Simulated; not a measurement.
# What other settings do to the phonons of PbS (model cell, started as wurtzite)

Wanted: the effect of changed and faulty phonon settings on PbS (model cell, started as wurtzite).

Program: an electronic-structure code. Level of theory: DFT PBEsol, scalar-relativistic, plane waves, PAW; PAW set soft_1. Results are calculated unless marked as measured.

Most raw output is cut from this account.

The structure was built from a prototype and need not be the compound's stable phase.

In doubt: the program warns that the response may not be converged on this k-mesh (step 2), which bears on the force constants and all frequencies.

### 1. The structure

Symmetry: P6_3/mmc, No. 194, hexagonal system. The conventional cell has a = 4.946 Å, b = 4.946 Å, c = 5.933 Å, α = 90.00°, β = 90.00°, γ = 120.00°. Nearest to Pb lie 5 S at 2.86 to 2.97 Å. S has 5 Pb at 2.86 to 2.97 Å nearest. Farther neighbours and most contacts between anions are not listed.

### 2. Zone-centre response

The cell comes from relaxations at this level that are not shown. The zone centre comes first: it holds the modes that light can see, as far as symmetry allows. The response to a homogeneous field gives the Born charges and the dielectric tensor, and its change with displacement the Raman tensors.

The input, input.yaml:

```yaml
crystal:
  lattice:
    - [4.9456849359, 3.0696e-06, 0.0]
    - [-2.4728451263, 4.2830872588, 0.0]
    - [0.0, 0.0, 5.9327660457]
  atoms:
    - { symbol: Pb, position: [0.3333333333, 0.6666666667, -0.0625073878] }
    - { symbol: Pb, position: [0.6666666667, 0.3333333333, 0.4374926122] }
    - { symbol: S, position: [0.3333333333, 0.6666666667, 0.4375073878] }
    - { symbol: S, position: [0.6666666667, 0.3333333333, 0.9375073878] }
kpoints:
  mp_grid: { grid: [6, 6, 4] }
hamiltonian:
  xc: pbesol
  pseudopotentials: { kind: paw, paw: { folder: soft_1 }, xc_functional: pbe }
scf:
  occupations: { method: fixed }
output:
  eigenvalues: true
phonons:
  method: dfpt
  dielectric: true
  rigid_motions: translations
  raman: true
```

Launch:

```sh
$ dft run input.yaml --threads 4 --pin off --max-ram 10240MiB --backend cpu --events-out ev --progress --plain --runs-dir out
```

Run time: 4.5 min. Hardware: 4 threads of Intel Xeon Platinum 8488C (Sapphire Rapids), shared host; peak memory 2.5 GiB; 17 min of CPU time.

Numbers from this step:

```yaml
gap_on_the_k_mesh: 1.289 eV
volume_per_atom: 31.42 Å³
sum_rule_residual_before_enforcement: 3.24e-5 eV/Å²
miss_of_the_charge_sum_rule: 0.08020 e
estimated_error_of_the_dielectric_tensor: 0.1412
estimated_error_of_the_born_charges: 0.06641 e
point_group: 6/mmm
highest_optical_mode_at_the_zone_centre_no_lo_to_term: 178.0 cm⁻¹
lowest_optical_zone_centre_mode: 41.14 cm⁻¹
mean_high_frequency_dielectric_constant: 10.20
largest_born_charge_third_of_the_trace: 3.191 e
mean_static_dielectric_constant: 69.52
top_of_the_zone_centre_spectrum_with_the_field: 231.6 cm⁻¹
```

Without the LO-TO term. Patterns of degenerate modes are one choice out of their space. The modes at Γ (shares of kinetic energy by element, %):

```tsv
mode	frequency (cm⁻¹)	symmetry	Pb %	S %
1	0.0	acoustic	87	13
2	0.0	acoustic	87	13
3	0.0	acoustic	87	13
4	41.1	E2g	86	14
5	41.1	E2g	86	14
6	54.9	B1g	100	0
7	59.4	A2u	13	87
8	128.4	B1g	0	100
9	166.0	E2g	14	86
10	166.0	E2g	14	86
11	178.0	E1u	13	87
12	178.0	E1u	13	87
```

Displacements in mode 4 (41.1 cm⁻¹), the largest set to 1:
```
Pb1  0.98  0.00  0.00
Pb2 -0.98  0.00  0.00
S3  -1.00  0.00  0.00
S4   1.00  0.00  0.00
```

Displacements in mode 10 (166.0 cm⁻¹), the largest set to 1:
```
Pb1 -0.16  0.00  0.00
Pb2  0.16  0.00  0.00
S3  -1.00  0.00  0.00
S4   1.00  0.00  0.00
```

Before it was imposed, the acoustic sum rule was missed by 3.2e-5 eV/Å² and the charge sum rule by 0.080 e. The charge miss is large and points to the mesh or the basis. The lowest optical mode is real, 41.1 cm⁻¹.

The log warns of the k mesh: “the force constants stand on the 6×6×4 k-mesh, whose period is 8.74 times the interband length at k = (0.3333, 0.3333, -0.5000), direct gap 1.289 eV, under 14: take them and everything formed from them as unconverged”.

### 3. Phonons on a q mesh

Stability and thermal properties need the whole zone. Linear response on a 3×3×2 q mesh gives force constants as far as a supercell of that size would, and the tensors from the zone-centre run are typed in so that the long-range dipole term is interpolated apart.

input.yaml, the sections that differ from step 2:

```yaml
phonons:
  method: dfpt
  qmesh: [3, 3, 2]
  temperatures: { t_max: 1000, t_step: 50 }
  qpath:
    path:
      - [[0.0, 0.0, 0.0], [0.5, 0.0, 0.0], [0.33333333, 0.33333333, 0.0], [0.0, 0.0, 0.0], [0.0, 0.0, 0.5], [0.5, 0.0, 0.5], [0.33333333, 0.33333333, 0.5], [0.0, 0.0, 0.5]]
      - [[0.5, 0.0, 0.5], [0.5, 0.0, 0.0]]
      - [[0.33333333, 0.33333333, 0.5], [0.33333333, 0.33333333, 0.0]]
    npoints: 10
  non_analytic_term:
    high_frequency_dielectric_tensor: [[8.0555, 0.0, 0.0], [0.0, 8.0555, 0.0], [0.0, 0.0, 14.4807]]
    born_effective_charges:
      - { species: Pb, tensor: [[2.5028, 0.0, 0.0], [0.0, 2.5028, 0.0], [0.0, 0.0, 4.5672]] }
      - { species: Pb, tensor: [[2.5028, 0.0, 0.0], [0.0, 2.5028, 0.0], [0.0, 0.0, 4.5672]] }
      - { species: S, tensor: [[-2.5028, 0.0, 0.0], [0.0, -2.5028, 0.0], [0.0, 0.0, -4.5672]] }
      - { species: S, tensor: [[-2.5028, 0.0, 0.0], [0.0, -2.5028, 0.0], [0.0, 0.0, -4.5672]] }
    source: "zone-centre run at this cell"
# crystal, kpoints, hamiltonian, scf, output: as in step 2
```

Wall time 1.9 min (4 threads); peak memory 1.2 GiB; 7.3 min of CPU time.

Numbers from this step:

| Item | Value |
| --- | --- |
| sum-rule residual before enforcement | 5.53e-5 eV/Å² |
| lowest frequency on the path | -32.70 cm⁻¹ |
| highest frequency on the path or at a solved wavevector | 231.6 cm⁻¹ |
| lowest mode on the q mesh (acoustic modes at Γ apart) | -32.7 cm⁻¹ |

Frequencies (cm⁻¹) solved at each irreducible wavevector; negative means imaginary. Frequencies by wavevector, by row:

```tsv
q in reciprocal lattice units	star	mode 1	mode 2	mode 3	mode 4	mode 10	mode 11	mode 12
0 0 0	1	0	0	0	41.1	166	178	178
0 0 -0.5	1	32.6	32.6	32.6	32.6	180.7	214.1	214.1
0 0.3333 0	6	-3.6	30.3	43.7	51	142.4	188.7	216.1
0 0.3333 -0.5	6	36.4	36.4	54	54	180.9	225.3	225.3
0.3333 0.3333 0	2	-32.7	43.2	43.2	53.7	114.1	211.1	211.1
0.3333 0.3333 -0.5	2	46.9	46.9	52.9	52.9	189.6	228.6	228.6
```

Symmetry leaves 6 wavevectors to solve. The lowest mode among them, the acoustic zeros apart, lies at q = (0.333, 0.333, 0) and is imaginary, 32.7i cm⁻¹, so the energy falls along it.

### 4. Test: finite displacements in a 5×5×3 supercell

The change under test: finite displacements in a 5×5×3 supercell. Against the base run the input also has no typed dielectric and Born tensors and a cap on SCF iterations.

This step: DFT PBEsol, scalar-relativistic, plane waves, PAW.

input.yaml, the sections that differ from step 3:

```yaml
scf:
  occupations: { method: fixed }
  max_iter: 50
phonons:
  method: fd
  supercell: [5, 5, 3]
  temperatures: { t_max: 1000, t_step: 50 }
  qpath:
    path:
      - [[0.0, 0.0, 0.0], [0.5, 0.0, 0.0], [0.33333333, 0.33333333, 0.0], [0.0, 0.0, 0.0], [0.0, 0.0, 0.5], [0.5, 0.0, 0.5], [0.33333333, 0.33333333, 0.5], [0.0, 0.0, 0.5]]
      - [[0.5, 0.0, 0.5], [0.5, 0.0, 0.0]]
      - [[0.33333333, 0.33333333, 0.5], [0.33333333, 0.33333333, 0.0]]
    npoints: 10
# crystal, kpoints, hamiltonian, output: as in step 3
```

It took 0.03 s on 4 threads; peak memory 0.04 GiB.

The input was rejected at the start.

The program's message: “Error: 3 input errors — fix all and re-run
  1. invalid value for `phonons.supercell`: axis 0: the count 5 must divide kpoints.mp_grid.grid dimension 6 — the displaced supercells solve the k-mesh fold …”

The fault put into the input: a supercell that doesn't divide the k mesh.

### 5. Test: symmetry off

The change under test: symmetry off. The result should not change, only the cost. Against the base run the input also has no typed dielectric and Born tensors and no q mesh.

This step: DFT PBEsol, scalar-relativistic, plane waves, PAW; PAW set soft_1.

input.yaml, the sections that differ from step 4:

```yaml
crystal:
  lattice:
    - [4.9456849359, 3.0696e-06, 0.0]
    - [-2.4728451263, 4.2830872588, 0.0]
    - [0.0, 0.0, 5.9327660457]
  atoms:
    - { symbol: Pb, position: [0.3333333333, 0.6666666667, -0.0625073878] }
    - { symbol: Pb, position: [0.6666666667, 0.3333333333, 0.4374926122] }
    - { symbol: S, position: [0.3333333333, 0.6666666667, 0.4375073878] }
    - { symbol: S, position: [0.6666666667, 0.3333333333, 0.9375073878] }
  symmetry: { detect: false }
scf:
  occupations: { method: fixed }
phonons:
  method: dfpt
# kpoints, hamiltonian, output: as in step 4
```

It took 59 s on 4 threads; peak memory 1.1 GiB; 3.5 min of CPU time.

Numbers from this step:

```yaml
sum_rule_residual_before_enforcement: 1.21e-4 eV/Å²
point_group: 6mm
```

Without the LO-TO term. Patterns of degenerate modes are one choice out of their space. Modes at Γ, with each element's share of the kinetic energy:

```tsv
mode	frequency (cm⁻¹)	symmetry	Pb %	S %
1	0.0	acoustic	87	13
2	0.0	acoustic	87	13
3	0.0	acoustic	87	13
4	41.1	E2	86	14
5	41.1	E2	86	14
6	54.9	B1	100	0
7	59.4	A1	13	87
8	128.4	B1	0	100
9	166.0	E2	14	86
10	166.0	E2	14	86
11	178.0	E1	13	87
12	178.0	E1	13	87
```

With symmetry off the modes at Γ move by less than 0.1 cm⁻¹.

### 6. Test: Gaussian smearing 0.3 eV

The change under test: Gaussian smearing 0.3 eV. Smearing changes how the states near the Fermi level or the gap screen a displacement. Against the base run the input also has a 2×2×2 q mesh and no typed dielectric and Born tensors.

Edit input.yaml of step 5 so:

```diff
@@ -10,3 +10,2 @@
     - { symbol: S, position: [0.6666666667, 0.3333333333, 0.9375073878] }
-  symmetry: { detect: false }
 kpoints:
@@ -17,3 +16,3 @@
 scf:
-  occupations: { method: fixed }
+  occupations: { method: gaussian, width: 0.3 }
 output:
@@ -22 +21,9 @@
   method: dfpt
+  qmesh: [2, 2, 2]
+  temperatures: { t_max: 1000, t_step: 50 }
+  qpath:
+    path:
+      - [[0.0, 0.0, 0.0], [0.5, 0.0, 0.0], [0.33333333, 0.33333333, 0.0], [0.0, 0.0, 0.0], [0.0, 0.0, 0.5], [0.5, 0.0, 0.5], [0.33333333, 0.33333333, 0.5], [0.0, 0.0, 0.5]]
+      - [[0.5, 0.0, 0.5], [0.5, 0.0, 0.0]]
+      - [[0.33333333, 0.33333333, 0.5], [0.33333333, 0.33333333, 0.0]]
+    npoints: 10
```

It took 2.1 min on 4 threads; peak memory 1.3 GiB.

Numbers from this step:

* sum-rule residual before enforcement: 3.39e-5 eV/Å²
* miss of the charge sum rule: 0.006768 e
* estimated error of the dielectric tensor: 0.06483
* estimated error of the Born charges: 0.04543 e
* lowest frequency on the path: 0 cm⁻¹
* point group: 6/mmm
* highest frequency on the path or at a solved wavevector: 231.5 cm⁻¹
* mean frequency: 111.9 cm⁻¹
* Debye temperature (second moment): 237 K
* logarithmic mean frequency: 92.4 cm⁻¹
* mean high-frequency dielectric constant: 10.06
* largest Born charge (third of the trace): 3.187 e
* top of the zone-centre spectrum with the field: 231.5 cm⁻¹
* lowest mode on the q mesh (acoustic modes at Γ apart): 1.58 cm⁻¹
* zero-point energy per atom: 20.81 meV
* heat capacity at 300 K: 24.19 J/(mol atoms K)

Frequencies (cm⁻¹) solved at each irreducible wavevector; negative means imaginary. Frequencies by wavevector, by row:

```tsv
q in reciprocal lattice units	star	mode 1	mode 2	mode 3	mode 4	mode 10	mode 11	mode 12
0 0 0	1	0	0	0	41.1	166	178	178
0 0 -0.5	1	32.6	32.6	32.6	32.6	180.7	214.1	214.1
0 -0.5 0	3	1.6	37.1	47.6	47.8	122.6	192.6	208.2
0 -0.5 -0.5	3	40.2	40.2	55	55	180.8	224.7	224.7
```

Without the LO-TO term. Patterns of degenerate modes are one choice out of their space. Modes at Γ, with each element's share of the kinetic energy:

```tsv
mode	frequency (cm⁻¹)	symmetry	Pb %	S %
1	0.0	acoustic	87	13
2	0.0	acoustic	87	13
3	0.0	acoustic	87	13
4	41.1	E2g	86	14
5	41.1	E2g	86	14
6	54.9	B1g	100	0
7	59.4	A2u	13	87
8	128.5	B1g	0	100
9	166.0	E2g	14	86
10	166.0	E2g	14	86
11	178.0	E1u	13	87
12	178.0	E1u	13	87
```

With Gaussian smearing 0.3 eV the modes at Γ move by less than 0.1 cm⁻¹.

### 7. Results

```json
{
 "highest optical mode at the zone centre (no LO-TO term), base": "178 cm⁻¹",
 "lowest optical zone-centre mode, base": "41.1 cm⁻¹",
 "highest optical mode at the zone centre (no LO-TO term), symmetry off": "178 cm⁻¹",
 "lowest optical zone-centre mode, symmetry off": "41.1 cm⁻¹",
 "highest optical mode at the zone centre (no LO-TO term), Gaussian smearing 0.3 eV": "178 cm⁻¹",
 "lowest optical zone-centre mode, Gaussian smearing 0.3 eV": "41.1 cm⁻¹"
}
```

With finite displacements in a 5×5×3 supercell the run was refused at the start: a supercell that doesn't divide the k mesh. With symmetry off the modes at Γ move by less than 0.1 cm⁻¹. With Gaussian smearing 0.3 eV the modes at Γ move by less than 0.1 cm⁻¹. The base run itself has imaginary modes: it ran to its end, but the structure is not a minimum. With the field response the log warns that the k mesh is coarse for the force constants too, so the frequencies may not be converged. The relaxed cell left the space group of the starting entry, even within 0.1 Å, so it may not be the phase that the entry, or a measurement on it, describes. The program warns that the interpolation holds no quadrupole term, so branches close to Γ can be off in this crystal. Spin-orbit coupling is left out, which can matter for the heavy elements here. The PAW files were made for PBE and serve the other functionals too. The starting cell was built on a prototype and not taken from a measurement, so the phase need not exist. These are harmonic frequencies at zero temperature: anharmonic shifts, linewidths and thermal expansion are left out.

[Logs are printed without paths, hosts, clocks, repeated set-up lines and the standing remarks that a program may print on its own settings, such as how far it seeks lower states.]

[Hosts, paths, dates, database ids (printed as entryN), source tags and the programs' standing remarks are cut or masked in the printed files.]
